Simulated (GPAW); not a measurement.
**Near-edge structure at the Sc L₃ edge of Sc3InB (Pm-3m)**

Aim: the near-edge shape at the Sc L₃ edge of Sc3InB (Pm-3m), and what the core hole does to it.

Calculated with GPAW 26.7.0; X-ray absorption from dipole matrix elements to empty bands, plane-wave PAW LDA.

### 1. The starting structure

Symmetry: Pm-3m, No. 221, cubic system. The conventional cell has a = 4.560 Å, b = 4.560 Å, c = 4.560 Å, α = 90.00°, β = 90.00°, γ = 90.00°. Nearest to In lie 12 Sc at 3.22 Å. Nearest to Sc lie 2 B at 2.28 Å and 8 Sc at 3.22 Å and 4 In at 3.22 Å. Nearest to B lie 6 Sc at 2.28 Å. Farther neighbours are not listed.

Coordinates:

```xyz
5
Lattice="4.5600 0.0000 0.0000 0.0000 4.5600 0.0000 0.0000 0.0000 4.5600" Properties=species:S:1:pos:R:3 pbc="T T T"
In    0.0000    0.0000    0.0000
Sc    2.2800    2.2800    0.0000
Sc    2.2800    0.0000    2.2800
Sc    0.0000    2.2800    2.2800
B     2.2800    2.2800    2.2800
```

### 2. Ground state of the crystal

The ground state comes first: it tells whether the system has a gap, which decides how the excited electron is treated.

The input, scf.py:

```python
import numpy as np
from ase import Atoms
from ase.parallel import parprint, paropen
from gpaw import GPAW, PW, FermiDirac, Mixer, MixerDif, setup_paths
from gpaw.test import gen
setup_paths.insert(0, '.')
gen('Sc', name='nch2p', xcname='LDA', corehole=(2, 1, 0), write_xml=True)
from gpaw.mpi import world
world.barrier()

atoms = Atoms('InSc3B',
    cell=[[4.56, 0, 0],
     [0, 4.56, 0],
     [0, 0, 4.56]],
    scaled_positions=[[0, 0, 0],
     [0.5, 0.5, 0],
     [0.5, 0, 0.5],
     [0, 0.5, 0.5],
     [0.5, 0.5, 0.5]],
    pbc=True)
atoms.calc = calc = GPAW(legacy_gpaw=True, mode=PW(430, force_complex_dtype=True), xc='LDA', setups={1: 'nch2p'},
    kpts={'size': (6, 6, 6), 'gamma': True}, occupations=FermiDirac(0.05),
    charge=0, mixer=Mixer(0.1, 5, 50), maxiter=150,
    convergence={'density': 0.0001, 'eigenstates': 1e-6}, txt='scf.txt')
energy = atoms.get_potential_energy() + calc.get_reference_energy()
ef = calc.get_fermi_level()
out = dict(energy=energy, fermi=ef, forces=atoms.get_forces().tolist())
parprint(f'all-electron energy {energy:.4f} eV, Fermi level {ef:.4f} eV')
ev = np.array([[calc.get_eigenvalues(k, s) for k in range(len(calc.get_ibz_k_points()))] for s in range(calc.get_number_of_spins())])
out['homo'], out['lumo'], out['counts'] = ev[ev < ef].max(), ev[ev > ef].min(), sorted(set((ev < ef).sum((0, 2)).tolist()))
out['filled'] = (ev[:, 0] < ef).sum(1).tolist()
import json
with paropen('out.json', 'w') as f:
    json.dump(out, f)
```

On the command line:

```
$ OMP_NUM_THREADS=1 mpirun -n 4 gpaw python scf.py
```

Numbers of over 12 decimals in the logs are rounded to 6 here.

Log:

```text
Input parameters:
  convergence: {density: 0.0001,
                eigenstates: 1e-06}
  kpts: {gamma: True,
         size: (6, 6, 6)}
  maxiter: 150
  mixer: {backend: pulay,
          beta: 0.1,
          method: separate,
          nmaxold: 5,
          weight: 50}
  mode: {ecut: 430.0,
         force_complex_dtype: True,
         name: pw}
  occupations: {fixmagmom: False,
                name: fermi-dirac,
                width: 0.05}
  setups: {1: nch2p}

Initialize ...

[... PAW data sets ...]

Reference energy: -222721.789343  # eV

Spin-paired calculation

[... convergence settings ...]
Symmetries present (total): 16
  [... symmetry matrices ...]

216 k-points: 6 x 6 x 6 Monkhorst-Pack grid + [1/12,1/12,1/12]
40 k-points in the irreducible part of the Brillouin zone
       k-points in crystal coordinates                weights
   0:     0.00000000    0.00000000    0.00000000          1/216
   1:     0.00000000    0.00000000    0.16666667          2/216
   2:     0.00000000    0.00000000    0.33333333          2/216
   3:     0.00000000    0.00000000    0.50000000          1/216
   4:     0.16666667    0.00000000    0.00000000          4/216
   5:     0.16666667    0.00000000    0.16666667          8/216
   6:     0.16666667    0.00000000    0.33333333          8/216
   7:     0.16666667    0.00000000    0.50000000          4/216
   8:     0.16666667    0.16666667    0.00000000          4/216
   9:     0.16666667    0.16666667    0.16666667          8/216
          ...
  39:     0.50000000    0.50000000    0.50000000          1/216

Wave functions: Plane wave expansion
  Cutoff energy: 430.000 eV
  Number of coefficients (min, max): 1902, 1936
  Pulay-stress correction: 0.000000 eV/Ang^3 (de/decut=0.000000)
  Using FFTW library
  Wavefunction extrapolation:
    Improved wavefunction reuse through dual PAW basis

Occupation numbers: Fermi-Dirac:
  width: 0.0500  # eV

Eigensolver
   Davidson(niter=2)

Densities:
  Coarse grid: 24*24*24 grid
  Fine grid: 48*48*48 grid
  Total Charge: 0.000000

Density mixing:
  Method: separate
  Backend: pulay
  Linear mixing parameter: 0.1
  old densities: 5
  Width of damping distribution: 1.1
  Damping of long wavelength oscillations: 50

[... Hamiltonian set-up ...]
Number of atoms: 5
Number of atomic orbitals: 52
Number of bands in calculation: 34
Number of valence electrons: 49
Bands to converge: occupied

... initialized

Initializing position-dependent things.

Density initialized from atomic densities
Creating initial wave functions:
  34 bands from LCAO basis set

Positions:
   0 In     0.000000    0.000000    0.000000    ( 0.0000,  0.0000,  0.0000)
   1 Sc     2.280000    2.280000    0.000000    ( 0.0000,  0.0000,  0.0000)
   2 Sc     2.280000    0.000000    2.280000    ( 0.0000,  0.0000,  0.0000)
   3 Sc     0.000000    2.280000    2.280000    ( 0.0000,  0.0000,  0.0000)
   4 B      2.280000    2.280000    2.280000    ( 0.0000,  0.0000,  0.0000)

Unit cell:
           periodic     x           y           z      points  spacing
  1. axis:    yes    4.560000    0.000000    0.000000    24     0.1900
  2. axis:    yes    0.000000    4.560000    0.000000    24     0.1900
  3. axis:    yes    0.000000    0.000000    4.560000    24     0.1900

  Lengths:   4.560000   4.560000   4.560000
  Angles:   90.000000  90.000000  90.000000

Effective grid spacing dv^(1/3) = 0.1900

iter:   1   -33.035194
iter:   2   -30.481025   -0.20  -1.12
iter:   3   -28.836191   +0.43  -1.21
iter:   4   -28.454283   -0.38  -1.52
iter:   5   -28.562130   -0.79  -1.61
iter:   6   -28.609687   -0.56  -1.59
iter:   7   -28.586940   -1.13  -1.72
iter:   8   -28.557138   -1.60  -2.01
iter:   9   -28.550631   -1.75  -2.36
iter:  10   -28.554418c  -2.18  -2.68
[... 45 further cycles ...]
iter:  56   -28.554664c  -5.59  -7.21c
iter:  57   -28.554664c  -5.64  -7.30c
iter:  58   -28.554664c  -5.69  -7.33c
iter:  59   -28.554664c  -5.74  -7.32c
iter:  60   -28.554664c  -5.79  -7.26c
iter:  61   -28.554664c  -5.84  -7.25c
iter:  62   -28.554664c  -5.89  -7.22c
iter:  63   -28.554664c  -5.94  -7.17c
iter:  64   -28.554664c  -5.99  -7.19c
iter:  65   -28.554664c  -6.04c -7.26c

Converged after 65 iterations.

Dipole moment: (-0.000000, -0.000000, -0.000000) |e|*Ang

Energy contributions relative to reference atoms: (reference = -222721.789343)

Kinetic:        +22.112554
Potential:      -17.848489
External:        +0.000000
XC:             -33.613538
Entropy (-ST):   -0.042913
Local:           +0.816265
SIC:             +0.000000
--------------------------
Free energy:    -28.576121
Extrapolated:   -28.554664

Showing only first 2 kpts
 Kpt  Band  Eigenvalues  Occupancy
  0    22      6.28895    0.73089
  0    23      6.28895    0.73089
  0    24      6.61779    0.00160
  0    25      6.61779    0.00160

  1    22      6.48616    0.02206
  1    23      6.48809    0.02123
  1    24      6.48809    0.02123
  1    25      6.68296    0.00044

Fermi level: 6.26136

No gap
No difference between direct/indirect transitions

Forces in eV/Ang:
  0 In   -0.00000   -0.00000    0.00000
  1 Sc   -0.00000    0.00000    0.00000
  2 Sc    0.00000    0.00000    0.00000
  3 Sc    0.00000    0.00000    0.00000
  4 B    -0.00000   -0.00000    0.00000
Scalar-relativistic atomic LDA calculation for Sc (Scandium, Z=21)
Core hole in 2p state (2p occupation: 6.0)
600 radial gridpoints.
|------------------------------------------------|
|------------------------------------------------|
[... the atom generator's iteration count ...]

Energy contributions:
-------------------------
Kinetic:     +767.457608
XC:           -37.092069
Potential:  -1492.606323
-------------------------
Total:       -762.240784

state      eigenvalue         ekin         rmax
-----------------------------------------------
1s^2.0 :  -161.115533   213.479235        0.048
2s^2.0 :   -17.378234    36.310250        0.284
2p^6.0 :   -14.259882    35.282801        0.232
3s^2.0 :    -2.010394     7.346128        0.926
3p^6.0 :    -1.233599     6.170333        0.967
3d^1.0 :    -0.125875     2.904225        1.096
4s^2.0 :    -0.157729     0.781674        3.069
4p^0.0 :    -0.055869     0.428549        4.035
-----------------------------------------------
(units: Bohr and Hartree)

Generating PAW setup
Kinetic energy of the core from tauc = 714.815722
Cutoffs:
rc(s)=2.320
rc(p)=2.420
rc(d)=2.260
rc(vbar)=2.260
rc(comp)=2.320
rc(nct)=2.420

Kinetic energy of the core states: 711.275779
Charge: 0.0
Core electrons: 10.0
Valence electrons: 11.0
Pseudo-core charge: 0.000003
Shape function alpha=1.858
Pseudo-electron charge 5.370589
state    eigenvalue         norm
--------------------------------
3s(2) :    -2.010394     0.485647
4s(2) :    -0.157729     0.974367
3p(6) :    -1.233599     0.308068
4p(0) :    -0.055869     0.980668
3d(1) :    -0.125875     0.602148
*d    :     0.874125
--------------------------------

Diagonalizing with gridspacing h=0.050

state   all-electron     PAW
-------------------------------
3s:      -2.010394    -2.010857
3p:      -1.233599    -1.234662
3d:      -0.125875    -0.126424
*f:                    0.063053
-------------------------------
all-electron energy -222750.3440 eV, Fermi level 6.2614 eV
```

Wall time 32 s (4 MPI ranks of Intel Xeon 6975P-C (Granite Rapids), shared host); peak memory 0.22 GiB.

The mesh shows no gap, so the system is treated as a metal and the core electron is put at the Fermi level (neutral cell).

### 3. Spectrum without a core hole, Sc atom 2

Without a hole the spectrum is the empty density of states of the right symmetry on the absorber, weighted by matrix elements. It needs only the small cell and serves as the baseline. The data set with a hole of occupation 0 only carries the core orbital.

The absorber has 2 B at 2.28 Å (linear, site symmetry 4/mmm).

The input, xas.py:

```python
import numpy as np
from ase import Atoms
from ase.parallel import parprint, paropen
from gpaw import GPAW, PW, FermiDirac, Mixer, MixerDif, setup_paths
from gpaw.test import gen
setup_paths.insert(0, '.')
gen('Sc', name='nch2p', xcname='LDA', corehole=(2, 1, 0), write_xml=True)
from gpaw.mpi import world
world.barrier()

atoms = Atoms('InSc3B',
    cell=[[4.56, 0, 0],
     [0, 4.56, 0],
     [0, 0, 4.56]],
    scaled_positions=[[0, 0, 0],
     [0.5, 0.5, 0],
     [0.5, 0, 0.5],
     [0, 0.5, 0.5],
     [0.5, 0.5, 0.5]],
    pbc=True)
atoms.calc = calc = GPAW(legacy_gpaw=True, mode=PW(430, force_complex_dtype=True), xc='LDA', setups={1: 'nch2p'},
    kpts={'size': (8, 8, 8), 'gamma': True}, occupations=FermiDirac(0.1),
    charge=0, mixer=Mixer(0.1, 5, 50), maxiter=150,
    convergence={'density': 0.0001, 'eigenstates': 1e-6}, txt='scf.txt')
energy = atoms.get_potential_energy() + calc.get_reference_energy()
ef = calc.get_fermi_level()
out = dict(energy=energy, fermi=ef, forces=atoms.get_forces().tolist())
parprint(f'all-electron energy {energy:.4f} eV, Fermi level {ef:.4f} eV')
ev = np.array([[calc.get_eigenvalues(k, s) for k in range(len(calc.get_ibz_k_points()))] for s in range(calc.get_number_of_spins())])
out['homo'], out['lumo'], out['counts'] = ev[ev < ef].max(), ev[ev > ef].min(), sorted(set((ev < ef).sum((0, 2)).tolist()))
out['filled'] = (ev[:, 0] < ef).sum(1).tolist()

from ase.units import Ha
from gpaw.xas import dipole_matrix_elements
nb = int(calc.get_number_of_electrons() / 2) + 75
top, nb = nb, nb + 8 + nb // 12
nscf = calc.fixed_density(kpts={'size': (5, 5, 5), 'gamma': True}, nbands=nb,
    convergence={'bands': top, 'eigenstates': 5e-3}, maxiter=60, txt='nscf.txt')
cell = atoms.cell.array
ops = [cell.T @ U.T @ np.linalg.inv(cell.T) for U in nscf.wfs.kd.symmetry.op_scc]
E = np.arange(-25, 34, 0.1)
fwhm = np.interp(E, [4, 25], [0.9, 3.5])
Y, X, zero, highest = 0, 0, 1e9, 1e9
for spin in range(nscf.get_number_of_spins()):
    wfs = nscf.wfs
    mine = wfs.bd.get_slice()  # this rank's bands
    A = dipole_matrix_elements(wfs.setups[1])
    eps = np.zeros((wfs.kd.nibzkpts, nb))
    d = np.zeros((3, A.shape[1], wfs.kd.nibzkpts, nb), complex)
    for kpt in wfs.kpt_u:
        if kpt.s == spin and 1 in kpt.P_ani:
            eps[kpt.k, mine] = kpt.eps_n * Ha
            d[:, :, kpt.k, mine] = (kpt.weight * wfs.nspins / 2) ** 0.5 * np.inner(A, kpt.P_ani[1])
    world.sum(eps)
    world.sum(d)
    T = np.einsum('amkn,bmkn->abkn', d, d.conj()).real
    T = sum(np.einsum('ai,ijkn,bj->abkn', R, T, R) for R in ops) / len(ops)
    empty = eps > ef
    zero, highest = min(zero, eps[empty].min()), min(highest, eps[:, top - 1].min())
    lines = [(eps, T, empty)] if spin == 0 else lines + [(eps, T, empty)]
for eps, T, empty in lines:
    f = np.einsum('aakn->akn', T).reshape(3, -1)
    x = eps.ravel() - zero
    w = np.interp(x, E, fwhm) / 2.35482
    g = np.exp(-0.5 * ((E[:, None] - x) / w) ** 2) / (w * (2 * np.pi) ** 0.5)
    Y = Y + (f * empty.ravel()) @ g.T
    X = X + (f * ~empty.ravel()) @ g.T
out.update(E=E.round(2).tolist(), xas=Y.tolist(), xes=X.tolist(), zero=zero, valid=highest - zero, nk=len(eps), nb=nb)
for i in range(0, len(E), 10):
    parprint(f'{E[i]:7.2f}', *(f'{v:10.3e}' for v in Y[:, i]))
import json
with paropen('out.json', 'w') as f:
    json.dump(out, f)
```

On the command line:

```
$ OMP_NUM_THREADS=1 mpirun -n 4 gpaw python xas.py
```

Log:

```text
Input parameters:
  convergence: {density: 0.0001,
                eigenstates: 1e-06}
  kpts: {gamma: True,
         size: (8, 8, 8)}
  maxiter: 150
  mixer: {backend: pulay,
          beta: 0.1,
          method: separate,
          nmaxold: 5,
          weight: 50}
  mode: {ecut: 430.0,
         force_complex_dtype: True,
         name: pw}
  occupations: {fixmagmom: False,
                name: fermi-dirac,
[...]
*d    :     0.874125
--------------------------------

Diagonalizing with gridspacing h=0.050

state   all-electron     PAW
-------------------------------
3s:      -2.010394    -2.010857
3p:      -1.233599    -1.234662
3d:      -0.125875    -0.126424
*f:                    0.063053
-------------------------------
all-electron energy -222750.3563 eV, Fermi level 6.3051 eV
[...]
32.00  3.069e-04  3.069e-04  3.253e-04
  33.00  3.323e-04  3.323e-04  3.517e-04
[key lines of the parts left out:]
Converged after 37 iterations.
Dipole moment: (-0.000000, -0.000000, -0.000000) |e|*Ang
Free energy:    -28.642621
Fermi level: 6.30510
```

The job ended after 44 s (4 MPI ranks; peak memory 0.3 GiB; 2.9 min of CPU time).

The Sc L₃ spectrum, Sc atom 2, no core hole (energy from the lowest empty level; intensity scaled to a mean of 1 over the first 20 eV):

```csv
E (eV),intensity
-2.0,0.00
-1.5,0.00
-1.0,0.00
-0.5,0.05
0.0,0.25
0.5,0.55
1.0,0.96
1.5,1.57
2.0,2.30
2.5,2.65
3.0,3.16
3.5,2.49
4.0,2.70
4.5,3.04
5.0,1.99
5.5,1.38
6.0,1.22
6.5,0.89
7.0,0.78
7.5,0.84
8.0,0.93
8.5,0.96
9.0,0.82
9.5,0.64
10.0,0.57
10.5,0.56
11.0,0.56
11.5,0.54
12.0,0.52
12.5,0.51
13.0,0.52
13.5,0.54
14.0,0.58
14.5,0.58
15.0,0.52
15.5,0.43
16.0,0.35
16.5,0.32
17.0,0.33
17.5,0.36
18.0,0.41
18.5,0.45
19.0,0.48
19.5,0.48
20.0,0.47
20.5,0.45
21.0,0.43
21.5,0.42
22.0,0.41
22.5,0.40
23.0,0.40
23.5,0.39
24.0,0.39
24.5,0.39
25.0,0.39
25.5,0.39
26.0,0.39
26.5,0.39
27.0,0.39
27.5,0.39
28.0,0.38
28.5,0.36
29.0,0.35
29.5,0.34
30.0,0.33
30.5,0.33
31.0,0.33
31.5,0.34
32.0,0.35
```

Main maxima below 30 eV (height): 3.0 eV (3.16), 4.4 eV (3.10), 8.3 eV (0.97), 14.3 eV (0.58) and 19.4 eV (0.48). At an L edge the dipole rule selects empty d (and weakly s) states on the absorber, and the strong line at the onset measures the empty part of its d band. 2p–3d multiplets, which reshape such L edges, aren't in a one-electron spectrum.

The same matrix elements for filled bands give the Sc L₃ emission of Sc atom 2 (ground-state approximation; energy from the lowest empty level, largest value 1):

```csv
E (eV),emission
-24.00,0.00
-23.25,0.00
-22.50,0.00
-21.75,0.00
-21.00,0.00
-20.25,0.00
-19.50,0.00
-18.75,0.00
-18.00,0.00
-17.25,0.00
-16.50,0.00
-15.75,0.00
-15.00,0.00
-14.25,0.00
-13.50,0.00
-12.75,0.00
-12.00,0.00
-11.25,0.00
-10.50,0.00
-9.75,0.00
-9.00,0.00
-8.25,0.00
-7.50,0.01
-6.75,0.02
-6.00,0.04
-5.25,0.07
-4.50,0.02
-3.75,0.00
-3.00,0.11
-2.25,0.22
-1.50,0.32
-0.75,0.90
0.00,0.53
0.75,0.02
1.50,0.00
2.25,0.00
3.00,0.00
```

Emission maxima: -5.2 eV (0.07) and -0.6 eV (1.00).

### 4. Reference energy of the supercell

The photon energy needs a difference of total energies, so the cell and mesh of the coming hole run are first run without a hole.

scf.py, as its differences from that of step 2:

```diff
@@ -10,14 +10,29 @@
 
-atoms = Atoms('InSc3B',
-    cell=[[4.56, 0, 0],
-     [0, 4.56, 0],
-     [0, 0, 4.56]],
+atoms = Atoms('In4Sc12B4',
+    cell=[[4.56, 4.56, 4.56],
+     [-4.56, 4.56, -4.56],
+     [-4.56, -4.56, 4.56]],
     scaled_positions=[[0, 0, 0],
+     [0, 0.5, 0.5],
+     [0.5, 0, 0.5],
      [0.5, 0.5, 0],
-     [0.5, 0, 0.5],
-     [0, 0.5, 0.5],
-     [0.5, 0.5, 0.5]],
+     [0.25, 0, 0.75],
+     [0.25, 0.5, 0.25],
+     [0.75, 0, 0.25],
+     [0.75, 0.5, 0.75],
+     [0.25, 0.75, 0],
+     [0.25, 0.25, 0.5],
+     [0.75, 0.75, 0.5],
+     [0.75, 0.25, 0],
+     [0.5, 0.25, 0.25],
+     [0.5, 0.75, 0.75],
+     [0, 0.25, 0.75],
+     [0, 0.75, 0.25],
+     [0.5, 0, 0],
+     [0.5, 0.5, 0.5],
+     [0, 0, 0.5],
+     [0, 0.5, 0]],
     pbc=True)
-atoms.calc = calc = GPAW(legacy_gpaw=True, mode=PW(430, force_complex_dtype=True), xc='LDA', setups={1: 'nch2p'},
-    kpts={'size': (6, 6, 6), 'gamma': True}, occupations=FermiDirac(0.05),
+atoms.calc = calc = GPAW(legacy_gpaw=True, mode=PW(430, force_complex_dtype=True), xc='LDA', setups={4: 'nch2p'},
+    kpts={'size': (3, 3, 3), 'gamma': True}, occupations=FermiDirac(0.1),
     charge=0, mixer=Mixer(0.1, 5, 50), maxiter=150,
```

On the command line:

```
$ OMP_NUM_THREADS=1 mpirun -n 4 gpaw python scf.py
```

Log:

```text
Input parameters:
  convergence: {density: 0.0001,
                eigenstates: 1e-06}
  kpts: {gamma: True,
         size: (3, 3, 3)}
  maxiter: 150
  mixer: {backend: pulay,
          beta: 0.1,
          method: separate,
          nmaxold: 5,
          weight: 50}
  mode: {ecut: 430.0,
         force_complex_dtype: True,
         name: pw}
  occupations: {fixmagmom: False,
                name: fermi-dirac,
[...]
4s(2) :    -0.157729     0.974367
3p(6) :    -1.233599     0.308068
4p(0) :    -0.055869     0.980668
3d(1) :    -0.125875     0.602148
*d    :     0.874125
--------------------------------

Diagonalizing with gridspacing h=0.050

state   all-electron     PAW
-------------------------------
3s:      -2.010394    -2.010857
3p:      -1.233599    -1.234662
3d:      -0.125875    -0.126424
*f:                    0.063053
-------------------------------
all-electron energy -891001.3369 eV, Fermi level 6.2921 eV
[key lines of the parts left out:]
Converged after 30 iterations.
Dipole moment: (0.000002, 0.000002, -0.000000) |e|*Ang
Free energy:   -114.518791
Fermi level: 6.29207
```

Run time: 71 s. Hardware: 4 MPI ranks; peak memory 0.46 GiB; 4.7 min of CPU time.

Reference energy: -891001.337 eV with the cores included.

[end of part 1 of 2]

[Banner, clock and machine lines of the logs are left out without a mark of their own.]

[Logs are printed without paths, hosts, clocks, repeated set-up lines and the standing remarks that a program may print on its own settings, such as how far it seeks lower states.]

[Hosts, paths, dates, database ids (printed as entryN), source tags and the programs' standing remarks are cut or masked in the printed files.]

[Lists of maxima count a maximum above −3 eV only where it reaches 4 % of the highest in the window and stands out from its surroundings by 2 % of it (1.5 % where it reaches 55 %); shoulders and weaker maxima are passed over, and of the rest the first, up to two pre-edge ones and the few strongest are named.]
